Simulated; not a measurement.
# ZrO2 (111) on Pb(111): work function and capacitance, part 2 of 6

How does ZrO2 (111) on Pb(111) act as a gate dielectric or work-function layer?

Plane-wave DFT, PBE-D3(BJ), built-in PAW (the session's first sound run).

So far, work function, upper face (eV): step 2 (the bare metal) 3.88.

## Step 3: Film on the metal, relaxed, 7 atoms, units 1

System of this step: 1 unit of ZrO2 (111) on Pb(111). The cell holds 7 atoms: 4 Pb, 2 O and 1 Zr. Cell: a = 3.585 Å, b = 3.585 Å, c = 29.655 Å, α = 90.0°, β = 90.0°, γ = 120.0°. Regions: metal, 4 atoms (4 Pb); film, 3 atoms (2 O and 1 Zr). Vacuum lies along c.

The structure is relaxed first, because levels and dipoles at a surface follow the positions of the outer atoms.

The input, input.yaml:

```yaml
crystal:
  lattice:
    - [3.58503138, 0.0, 0.0]
    - [-1.79251569, 3.10472825, 0.0]
    - [0.0, 0.0, 29.6553051752]
  atoms:
    - { symbol: Pb, position: [0.0, 0.0, 0.3034870134] }
    - { symbol: Pb, position: [0.66666667, 0.33333333, 0.3980279642] }
    - { symbol: Pb, position: [0.33333333, 0.66666667, 0.492568915] }
    - { symbol: Pb, position: [0.0, 0.0, 0.5871098658] }
    - { symbol: O, position: [0.3333333333, 0.6666666667, 0.6471598296] }
    - { symbol: Zr, position: [0.9999999933, 6.7e-09, 0.6718364081] }
    - { symbol: O, position: [0.6666666633, 0.3333333367, 0.6965129866] }
kpoints:
  mp_grid: { grid: [12, 12, 1] }
hamiltonian:
  xc: pbe
  dispersion: d3bj
scf:
  occupations: { method: fermi_dirac, width: 0.1 }
  convergence: { dr2_threshold: 1.0e-09 }
efield:
  axis: 3
  dipole_correction: true
  ramp_position: 0.97
  ramp_width: 0.06
relax:
  f_tol: 0.005
  max_steps: 90
  constraints: [{ sites: [0, 1] }]
output:
  write_potential: true
  write_density: true
  volumetric_format: npy
```

Run with:

```bash
dft run input.yaml --threads 4 --pin off --max-ram 8192MiB --backend cpu --events-out ev --progress --plain --runs-dir out
```

Numbers of over 12 decimals in the logs are rounded to 6 here.

The program printed:

```text
[...]
Crystal: 7 atoms, lattice volume = 330.080 Å³
Basis set: ecut = 420 eV, 6321 PW (Γ), exchange–correlation on 48×48×400 points (8 copies of the dense FFT grid, shifted against one another)
Bands: 48, of which v1, the nominal top of the filled ones, is band 40 counted from 1 (39 counted from 0)
Symmetry: 6 space group operations
[...]
k-points: 19 of 144 (time reversal used)
[...]
SCF iter   1: F=—  HF=-52947.924196 eV  |F-HF|=—  |Δ(HF+E_count)|=         —  Δρ=4.21e-3  dr2=4.99e-1  ethr=1.77e-3  p=-0.044 e·Å  D=-2.39e-2 V/Å  ΔV_dip=0.71 eV  dr2_dipole=1.30e-1  V_vac-E_F(+/−)=4.35/3.63 eV  ⟨swp⟩=10.5  Hψ=4560  notcnv=0
[...]
SCF iter  11: F=-52947.900088 eV  HF=-52947.900088 eV  |F-HF|=1.36e-9  |Δ(HF+E_count)|=   1.90e-8  Δρ=2.66e-7  dr2=3.38e-10  ethr=1.25e-12  p=-0.054 e·Å  D=-2.98e-2 V/Å  ΔV_dip=0.88 eV  dr2_dipole=7.11e-13  V_vac-E_F(+/−)=4.68/3.80 eV  ⟨swp⟩=8.9  Hψ=5933  notcnv=0
[...]
SCF 1 converged in 11 iterations: F = -52947.900088 eV  dr2 = 3.38e-10
[...]
relax step   1: F+E_penalty+E_count = -52947.90008817 eV  Δ(F+E_penalty+E_count) = +0.000e0 eV  max|allowed force component| = 6.420e0 eV/Å  Δτ_max = 0.0000 Å  (11 SCF iters, accepted)
[...]
SCF iter  11: F=-52949.057041 eV  HF=-52949.057041 eV  |F-HF|=4.07e-10  |Δ(HF+E_count)|=   5.69e-9  Δρ=1.45e-7  dr2=1.20e-10  ethr=1.25e-12  p=0.012 e·Å  D=6.83e-3 V/Å  ΔV_dip=-0.20 eV  dr2_dipole=5.29e-12  V_vac-E_F(+/−)=3.64/3.84 eV  ⟨swp⟩=8.3  Hψ=5788  notcnv=0
[...]
SCF 2 converged in 11 iterations: F = -52949.057041 eV  dr2 = 1.20e-10
relax step   2: F+E_penalty+E_count = -52949.05704140 eV  Δ(F+E_penalty+E_count) = -1.157e0 eV  max|allowed force component| = 1.733e0 eV/Å  Δτ_max = 0.1945 Å  (11 SCF iters, accepted)
[...]
SCF iter  11: F=-52949.407451 eV  HF=-52949.407451 eV  |F-HF|=8.00e-10  |Δ(HF+E_count)|=   5.29e-9  Δρ=1.75e-7  dr2=9.63e-11  ethr=1.25e-12  p=-0.025 e·Å  D=-1.38e-2 V/Å  ΔV_dip=0.41 eV  dr2_dipole=2.36e-12  V_vac-E_F(+/−)=4.30/3.89 eV  ⟨swp⟩=8.7  Hψ=6144  notcnv=0
[...]
SCF 3 converged in 11 iterations: F = -52949.407451 eV  dr2 = 9.63e-11
relax step   3: F+E_penalty+E_count = -52949.40745079 eV  Δ(F+E_penalty+E_count) = -3.504e-1 eV  max|allowed force component| = 5.193e-1 eV/Å  Δτ_max = 0.1951 Å  (11 SCF iters, accepted)
[... from here on, the SCF cycles and remarks between the steps are left out ...]
relax step   4: F+E_penalty+E_count = -52949.53334597 eV  Δ(F+E_penalty+E_count) = -1.259e-1 eV  max|allowed force component| = 4.057e-1 eV/Å  Δτ_max = 0.1946 Å  (11 SCF iters, accepted)
relax step   5: F+E_penalty+E_count = -52949.59794404 eV  Δ(F+E_penalty+E_count) = -6.460e-2 eV  max|allowed force component| = 1.863e-1 eV/Å  Δτ_max = 0.2000 Å  (11 SCF iters, accepted)
relax step   6: F+E_penalty+E_count = -52949.63682286 eV  Δ(F+E_penalty+E_count) = -3.888e-2 eV  max|allowed force component| = 1.039e-1 eV/Å  Δτ_max = 0.2000 Å  (11 SCF iters, accepted)
relax step   7: F+E_penalty+E_count = -52949.65664176 eV  Δ(F+E_penalty+E_count) = -1.982e-2 eV  max|allowed force component| = 4.326e-2 eV/Å  Δτ_max = 0.1916 Å  (11 SCF iters, accepted)
relax step   8: F+E_penalty+E_count = -52949.66250450 eV  Δ(F+E_penalty+E_count) = -5.863e-3 eV  max|allowed force component| = 1.195e-2 eV/Å  Δτ_max = 0.1543 Å  (11 SCF iters, accepted)
relax step   9: F+E_penalty+E_count = -52949.66280514 eV  Δ(F+E_penalty+E_count) = -3.006e-4 eV  max|allowed force component| = 1.650e-2 eV/Å  Δτ_max = 0.0387 Å  (10 SCF iters, accepted)
relax step  10: F+E_penalty+E_count = -52949.66276497 eV  Δ(F+E_penalty+E_count) = +4.017e-5 eV  max|allowed force component| = 1.593e-2 eV/Å  Δτ_max = 0.0124 Å  (9 SCF iters, rejected (line search))
SCF iter   1: F=—  HF=-52949.662951 eV  |F-HF|=—  |Δ(HF+E_count)|=         —  Δρ=3.34e-4  dr2=6.94e-4  ethr=8.42e-6  p=-0.035 e·Å  D=-1.92e-2 V/Å  ΔV_dip=0.57 eV  dr2_dipole=4.50e-5  V_vac-E_F(+/−)=4.47/3.90 eV  ⟨swp⟩=2.1  Hψ=2031  notcnv=0  defer=2
[...]
SCF iter   8: F=-52949.662831 eV  HF=-52949.662831 eV  |F-HF|=4.07e-10  |Δ(HF+E_count)|=   1.84e-8  Δρ=4.12e-7  dr2=9.42e-10  ethr=1.25e-12  p=-0.035 e·Å  D=-1.92e-2 V/Å  ΔV_dip=0.57 eV  dr2_dipole=6.61e-11  V_vac-E_F(+/−)=4.47/3.90 eV  ⟨swp⟩=7.6  Hψ=6217  notcnv=0
[...]
SCF 11 converged in 8 iterations: F = -52949.662831 eV  dr2 = 9.42e-10
relax step  11: F+E_penalty+E_count = -52949.66283100 eV  Δ(F+E_penalty+E_count) = -2.586e-5 eV  max|allowed force component| = 6.111e-4 eV/Å  Δτ_max = 0.0043 Å  (8 SCF iters, accepted)
NSCF: frozen V_eff on 19 k-points
[...]
WARN: The output density's exchange-correlation potential varies sharply where the density is thin. Do not read a vacuum level from v_tot or v_xc, or from such a field of the output density. On a cell that repeats whose density bears no net charge and no dipole along the vacuum's axis use v_es (v_loc + v_h of the components); under efield.dipole_correction with no amplitude use v_es + v_field, which holds any externa [...]
SCF converged after 8 iterations
Free energy (F): -52949.662831 eV
[...]
Internal energy: -52949.579067 eV  (E = F + TS)
E sigma→0 (E₀):  -52949.620949 eV
Entropy (-TS):   -0.083764 eV (-11.966 meV/atom)
Fermi energy:    3.235171 eV
Dipole field:    D = -0.019161 V/Å  (p = -0.034952 e·Å, saw-weighted, corrected)
Work function:   Φ+ = 4.4679 eV   Φ− = 3.8996 eV
[...]
--- Forces (eV/Å), atoms counted from 1 ---
  atom   1  Pb     0.00000000     0.00000000     0.03724460
  atom   2  Pb     0.00000000    -0.00000000    -0.03770587
  atom   3  Pb     0.00000000     0.00000000    -0.00012190
  atom   4  Pb     0.00000000    -0.00000000    -0.00032034
  atom   5  O      0.00000000    -0.00000000     0.00061113
  atom   6  Zr    -0.00000000     0.00000000    -0.00015867
  atom   7  O      0.00000000     0.00000000     0.00045995
  max |Σ_I F_I| component: 8.90e-6 eV/Å
--- Band table (eV; the first three rows and the last of 19) ---
  k-point 0: bands = [... 36 lower, 0.5811, 2.2670, 4.4482, 4.4482, 4.5082, 5.5001, 6.7982, 7.1058, ... 4 higher]
  k-point 1: bands = [... 36 lower, 0.5855, 2.3578, 4.5137, 4.5523, 4.5970, 5.5128, 6.8358, 7.1177, ... 4 higher]
  k-point 2: bands = [... 36 lower, 0.8323, 2.5752, 4.4807, 4.7647, 4.8049, 5.1203, 5.5166, 5.8839, ... 4 higher]
  k-point 18: bands = [... 36 lower, 0.9609, 1.0233, 1.1548, 1.9111, 1.9949, 2.3157, 3.1787, 3.1808, ... 4 higher]
--- Relaxed structure (11 steps of the walk, 10 accepted, 0 SCFs on fresh bases) ---
  F+E_penalty+E_count = -52949.66283100 eV   max|allowed force component| = 6.111e-4 eV/Å
  atoms:
    - { symbol: Pb, position: [2.643388161747332e-17, -3.1684894869902296e-17, 0.303487] }
    - { symbol: Pb, position: [0.666667, 0.333333, 0.398028] }
    - { symbol: Pb, position: [0.333333, 0.666667, 0.495242] }
    - { symbol: Pb, position: [2.6433881617473315e-17, -3.16848948699023e-17, 0.586281] }
    - { symbol: O, position: [0.333333, 0.666667, 0.682170] }
    - { symbol: Zr, position: [1.0, -3.118421030333977e-17, 0.710001] }
    - { symbol: O, position: [0.666667, 0.333333, 0.737477] }
```

Run time: 4.1 min. Hardware: 4 threads of Intel Xeon at 2.50GHz (Skylake/Cascade Lake), shared host; peak memory 0.82 GiB; 11 min of CPU time.

Step by step:

| step | energy less that of the first step (eV) | largest force component (eV/Å) |
| --- | --- | --- |
| 1 | 0.0000 | 6.4200 |
| 2 | -1.1570 | 1.7327 |
| 3 | -1.5074 | 0.5193 |
| 4 | -1.6333 | 0.4057 |
| 5 | -1.6979 | 0.1863 |
| 6 | -1.7367 | 0.1039 |
| 7 | -1.7566 | 0.0433 |
| 8 | -1.7624 | 0.0120 |
| 9 | -1.7627 | 0.0165 |
| 10 | -1.7627 | 0.0159 |
| 11 | -1.7627 | 0.0006 |

Relaxation step 10 was tried and not accepted.

The run keeps the 6 symmetry operations that it works with, so distortions that break them were not tested.

The atoms that moved most (Å):

| atom | dx | dy | dz | length |
| --- | --- | --- | --- | --- |
| O7 | 0.000 | 0.000 | 1.215 | 1.215 |
| Zr6 | 0.000 | 0.000 | 1.132 | 1.132 |
| O5 | 0.000 | 0.000 | 1.038 | 1.038 |
| Pb3 | 0.000 | 0.000 | 0.079 | 0.079 |
| Pb4 | 0.000 | 0.000 | -0.025 | 0.025 |

This step gave:

```yaml
energy_at_zero_smearing: -52949.6209 eV
work_function_upper_face: 4.468 eV
work_function_lower_face: 3.900 eV
dipole_along_the_normal: -0.03495 e·Å
step_between_the_vacuum_levels: 0.5682 eV
```

Running mean over 2.804 and then 2.927 Å of the planar mean; the ramp of the sawtooth is left out. Table of electron's electrostatic potential energy less the Fermi level by z:

| z (Å) | electron's electrostatic potential energy less the Fermi level (eV) |
| --- | --- |
| 3.5 | 3.90 |
| 4.0 | 3.89 |
| 4.5 | 3.88 |
| 5.0 | 3.83 |
| 5.5 | 3.68 |
| 6.0 | 3.22 |
| 6.5 | 2.33 |
| 7.0 | 1.05 |
| 7.5 | -0.431 |
| 8.0 | -1.92 |
| 8.5 | -3.29 |
| 9.0 | -4.32 |
| 9.5 | -4.92 |
| 10.0 | -5.14 |
| 10.5 | -5.19 |
| 11.0 | -5.19 |
| 11.5 | -5.14 |
| 12.0 | -5.08 |
| 12.5 | -5.02 |
| 13.0 | -5.01 |
| 13.5 | -5.01 |
| 14.0 | -5.07 |
| 14.5 | -5.21 |
| 15.0 | -5.36 |
| 15.5 | -5.47 |
| 16.0 | -5.48 |
| 16.5 | -5.40 |
| 17.0 | -5.09 |
| 17.5 | -4.53 |
| 18.0 | -3.98 |
| 18.5 | -3.72 |
| 19.0 | -3.97 |
| 19.5 | -4.66 |
| 20.0 | -5.60 |
| 20.5 | -6.46 |
| 21.0 | -6.76 |
| 21.5 | -6.20 |
| 22.0 | -4.65 |
| 22.5 | -2.49 |
| 23.0 | -0.232 |
| 23.5 | 1.72 |
| 24.0 | 3.15 |
| 24.5 | 4.00 |
| 25.0 | 4.36 |
| 25.5 | 4.45 |
| 26.0 | 4.46 |
| 26.5 | 4.47 |

The relaxation took 11 steps and lowered the energy by 1.8 eV; the largest force on the free atoms ends at 6.1e-4 eV/Å.

The work function is now 4.47 eV, +0.59 eV from the bare metal.

## Step 4: Single point, 7 atoms, units 1, field 0.1 V/Å

A sawtooth potential applies the field, turning back in the middle of the vacuum. With the dipole correction the typed value is the field outside the slab. The induced dipole is small, so the SCF threshold is tight.

The input, input.yaml:

```yaml
crystal:
  lattice:
    - [3.5850313809, 0.0, 0.0]
    - [-1.7925156904, 3.1047282492, 0.0]
    - [0.0, 0.0, 29.6553051752]
  atoms:
    - { symbol: Pb, position: [0.0, 0.0, 0.3034870134] }
    - { symbol: Pb, position: [0.6666666667, 0.3333333333, 0.3980279642] }
    - { symbol: Pb, position: [0.3333333333, 0.6666666667, 0.4952420627] }
    - { symbol: Pb, position: [0.0, 0.0, 0.5862809603] }
    - { symbol: O, position: [0.3333333333, 0.6666666667, 0.6821701587] }
    - { symbol: Zr, position: [1.0, 0.0, 0.7100011566] }
    - { symbol: O, position: [0.6666666667, 0.3333333333, 0.7374769824] }
kpoints:
  mp_grid: { grid: [12, 12, 1] }
hamiltonian:
  xc: pbe
  dispersion: d3bj
scf:
  occupations: { method: fermi_dirac, width: 0.1 }
  convergence: { dr2_threshold: 1.0e-10 }
efield:
  axis: 3
  dipole_correction: true
  ramp_position: 0.97
  ramp_width: 0.06
  amplitude: 0.1
output:
  write_potential: true
  write_density: true
  volumetric_format: npy
```

The program printed:

```text
[...]
Crystal: 7 atoms, lattice volume = 330.080 Å³
Basis set: ecut = 420 eV, 6321 PW (Γ)
Bands: 48, of which v1, the nominal top of the filled ones, is band 40 counted from 1 (39 counted from 0)
Symmetry: 6 space group operations
[...]
k-points: 19 of 144 (time reversal used)
[...]
SCF iter   1: F=—  HF=-52955.029831 eV  |F-HF|=—  |Δ(HF+E_count)|=         —  Δρ=6.82e-2  dr2=2.19e1  ethr=3.10e-3  p=0.095 e·Å  D=5.21e-2 V/Å  ΔV_dip=-1.55 eV  dr2_dipole=2.37e0  V_vac-E_F(+/−)=5.56/4.37 eV  ⟨swp⟩=7.2  Hψ=3644  notcnv=0
[...]
SCF iter  17: F=-52949.664043 eV  HF=-52949.664043 eV  |F-HF|=3.64e-11  |Δ(HF+E_count)|=  3.64e-11  Δρ=5.66e-8  dr2=1.67e-11  ethr=1.00e-12  p=0.057 e·Å  D=3.13e-2 V/Å  ΔV_dip=-0.93 eV  dr2_dipole=4.70e-13  V_vac-E_F(+/−)=5.07/3.27 eV  ⟨swp⟩=7.5  Hψ=2846  notcnv=0
[...]
SCF 1 converged in 17 iterations: F = -52949.664043 eV  dr2 = 1.67e-11
[...]
SCF converged after 17 iterations
Free energy (F): -52949.664043 eV
[...]
Internal energy: -52949.580905 eV  (E = F + TS)
E sigma→0 (E₀):  -52949.622474 eV
Entropy (-TS):   -0.083138 eV (-11.877 meV/atom)
Fermi energy:    3.225639 eV
Dipole field:    D = 0.031310 V/Å  (p = 0.057115 e·Å, saw-weighted, corrected)
Work function:   not extracted (applied field tilts the vacuum); planar V_es + V_field profile in the machine report
[...]
--- Band table (eV; the first three rows and the last of 19) ---
  k-point 0: bands = [... 36 lower, 0.6069, 2.2534, 4.4702, 4.4702, 4.5009, 5.4996, 6.5844, 7.2615, ... 4 higher]
  k-point 1: bands = [... 36 lower, 0.5882, 2.3442, 4.5217, 4.5744, 4.6036, 5.5151, 6.6388, 7.1973, ... 4 higher]
  k-point 2: bands = [... 36 lower, 0.8277, 2.5615, 4.4725, 4.7840, 4.8270, 5.1281, 5.5140, 5.8596, ... 4 higher]
  k-point 18: bands = [... 36 lower, 0.9515, 1.0135, 1.1457, 1.9003, 1.9855, 2.3068, 3.1676, 3.1711, ... 4 higher]
```

Elapsed: 39 s, on 4 threads; peak memory 0.85 GiB; 1.9 min of CPU time.

Numbers from this step:

```
energy at zero smearing : -52949.6225 eV
dipole along the normal : 0.05711 e·Å
```

The dipole is 0.0571 e·Å.

## Step 5: Single point, 7 atoms, units 1, field -0.1 V/Å

Changes to input.yaml since step 4:

```diff
@@ -26,3 +26,3 @@
   ramp_width: 0.06
-  amplitude: 0.1
+  amplitude: -0.1
 output:
```

The program printed:

```text
[...]
Crystal: 7 atoms, lattice volume = 330.080 Å³
Basis set: ecut = 420 eV, 6321 PW (Γ)
Bands: 48, of which v1, the nominal top of the filled ones, is band 40 counted from 1 (39 counted from 0)
Symmetry: 6 space group operations
[...]
k-points: 19 of 144 (time reversal used)
[...]
SCF iter   1: F=—  HF=-52955.016830 eV  |F-HF|=—  |Δ(HF+E_count)|=         —  Δρ=6.80e-2  dr2=2.19e1  ethr=3.10e-3  p=-0.095 e·Å  D=-5.22e-2 V/Å  ΔV_dip=1.55 eV  dr2_dipole=2.35e0  V_vac-E_F(+/−)=4.44/5.62 eV  ⟨swp⟩=7.2  Hψ=3633  notcnv=0
[...]
SCF iter  16: F=-52949.671034 eV  HF=-52949.671034 eV  |F-HF|=2.91e-11  |Δ(HF+E_count)|=  9.46e-11  Δρ=8.23e-8  dr2=3.23e-11  ethr=1.00e-12  p=-0.127 e·Å  D=-6.96e-2 V/Å  ΔV_dip=2.06 eV  dr2_dipole=5.94e-14  V_vac-E_F(+/−)=3.81/4.48 eV  ⟨swp⟩=6.3  Hψ=3998  notcnv=0
[...]
SCF 1 converged in 16 iterations: F = -52949.671034 eV  dr2 = 3.23e-11
[...]
SCF converged after 16 iterations
Free energy (F): -52949.671034 eV
[...]
Internal energy: -52949.586600 eV  (E = F + TS)
E sigma→0 (E₀):  -52949.628817 eV
Entropy (-TS):   -0.084434 eV (-12.062 meV/atom)
Fermi energy:    3.243047 eV
Dipole field:    D = -0.069616 V/Å  (p = -0.126988 e·Å, saw-weighted, corrected)
Work function:   not extracted (applied field tilts the vacuum); planar V_es + V_field profile in the machine report
[...]
--- Band table (eV; the first three rows and the last of 19) ---
  k-point 0: bands = [... 36 lower, 0.5552, 2.2790, 4.4262, 4.4262, 4.5113, 5.4951, 6.8188, 7.0722, ... 4 higher]
  k-point 1: bands = [... 36 lower, 0.5830, 2.3700, 4.4997, 4.5303, 4.5924, 5.5062, 6.8796, 7.0432, ... 4 higher]
  k-point 2: bands = [... 36 lower, 0.8361, 2.5874, 4.4858, 4.7458, 4.7828, 5.1106, 5.5181, 5.9028, ... 4 higher]
  k-point 18: bands = [... 36 lower, 0.9686, 1.0316, 1.1623, 1.9202, 2.0028, 2.3230, 3.1883, 3.1890, ... 4 higher]
```

Wall time 42 s (4 threads); peak memory 0.85 GiB.

Numbers from this step:

| Quantity | Value |
| --- | --- |
| energy at zero smearing | -52949.6288 eV |
| dipole along the normal | -0.1270 e·Å |

The dipole is -0.127 e·Å.

## Step 6: Response with the atoms held, 7 atoms, units 1

This step: plane-wave DFT, PBE-D3(BJ), built-in PAW; a film on a metal in a field, atoms held.

The two fields give this film's response with the atoms held: the electronic part.

This step gave:

* equivalent conductor thickness p/(ε₀AE): 14.96 Å
* distance between the outer atoms: 12.87 Å
* vacuum-equivalent thickness: -0.3138 Å
* film thickness: 4.484 Å

Local field over the applied field, running mean. From the potentials at -0.1 and 0.1 V/Å; running mean over 2.804 and then 2.927 Å. Table of local field over applied field by z:

z (Å), local field over applied field and a bar from the least value:
```
        5      0.942 #############################
        6      0.808 #########################
        7      0.575 ##################
        8      0.304 ##########
        9      0.104 ###
       10      0.010 #
       11     -0.007 
       12     -0.001 
       13      0.005 
       14      0.004 
       15     -0.001 
       16     -0.003 
       17      0.013 #
       18      0.044 ##
       19      0.084 ###
       20      0.125 ####
       21      0.213 #######
       22      0.392 ############
       23      0.637 ####################
       24      0.847 ##########################
       25      0.961 ##############################
```

Electrons, planar mean, per unit field. The induced electron density by z:

z (Å), induced electron density (e/Å³ per V/Å) and a bar from the least value:
```
      4.5    0.00005 ###############
      5.0    0.00013 ################
      5.5    0.00029 ################
      6.0    0.00063 ##################
      6.5    0.00128 #####################
      7.0    0.00235 ##########################
      7.5    0.00331 ##############################
      8.0    0.00263 ###########################
      8.5    0.00039 #################
      9.0   -0.00019 ##############
      9.5   -0.00005 ###############
     10.0    0.00056 ##################
     10.5   -0.00001 ###############
     11.0   -0.00027 ##############
     11.5   -0.00013 ##############
     12.0   -0.00002 ###############
     12.5   -0.00010 ###############
     13.0   -0.00011 ##############
     13.5    0.00015 ################
     14.0    0.00003 ###############
     14.5    0.00005 ###############
     15.0    0.00015 ################
     15.5    0.00022 ################
     16.0   -0.00015 ##############
     16.5   -0.00042 #############
     17.0    0.00009 ###############
     17.5    0.00016 ################
     18.0   -0.00011 ##############
     18.5   -0.00085 ###########
     19.0   -0.00059 ############
     19.5    0.00001 ###############
     20.0   -0.00041 #############
     20.5    0.00113 ####################
     21.0   -0.00044 #############
     21.5   -0.00058 ############
     22.0   -0.00174 #######
     22.5   -0.00330 
     23.0   -0.00241 ####
     23.5   -0.00108 ##########
     24.0   -0.00041 #############
     24.5   -0.00014 ##############
     25.0   -0.00004 ###############
     25.5   -0.00001 ###############
```

By hand: between -0.1 and 0.1 V/Å the dipole changes by 0.1841 e·Å, a slope of 0.9205 e·Å²/V. A perfect conductor of thickness t has p = ε₀AEt, so t = 180.95 × 0.9205 / 11.131 = 14.96 Å (e/ε₀ = 180.95 V·Å, A in Å²).

From the metal's top layer to the film's top atom it is 4.5 Å, gap included. Seen from far outside, the potential is that of a bare conductor whose surface lies 0.31 Å over the top atom: the vacuum-equivalent thickness, -0.31 Å.

[end of part 2 of 6]

[Logs are printed without paths, hosts, clocks, repeated set-up lines and the standing remarks that a program may print on its own settings, such as how far it seeks lower states.]

[Hosts, paths, dates, database ids (printed as entryN), source tags and the programs' standing remarks are cut or masked in the printed files.]

[Maps of the electrostatic potential energy from the program leave out the sawtooth potential of an applied field or a dipole correction, so their vacuum need not be flat; planar profiles and work functions include it.]
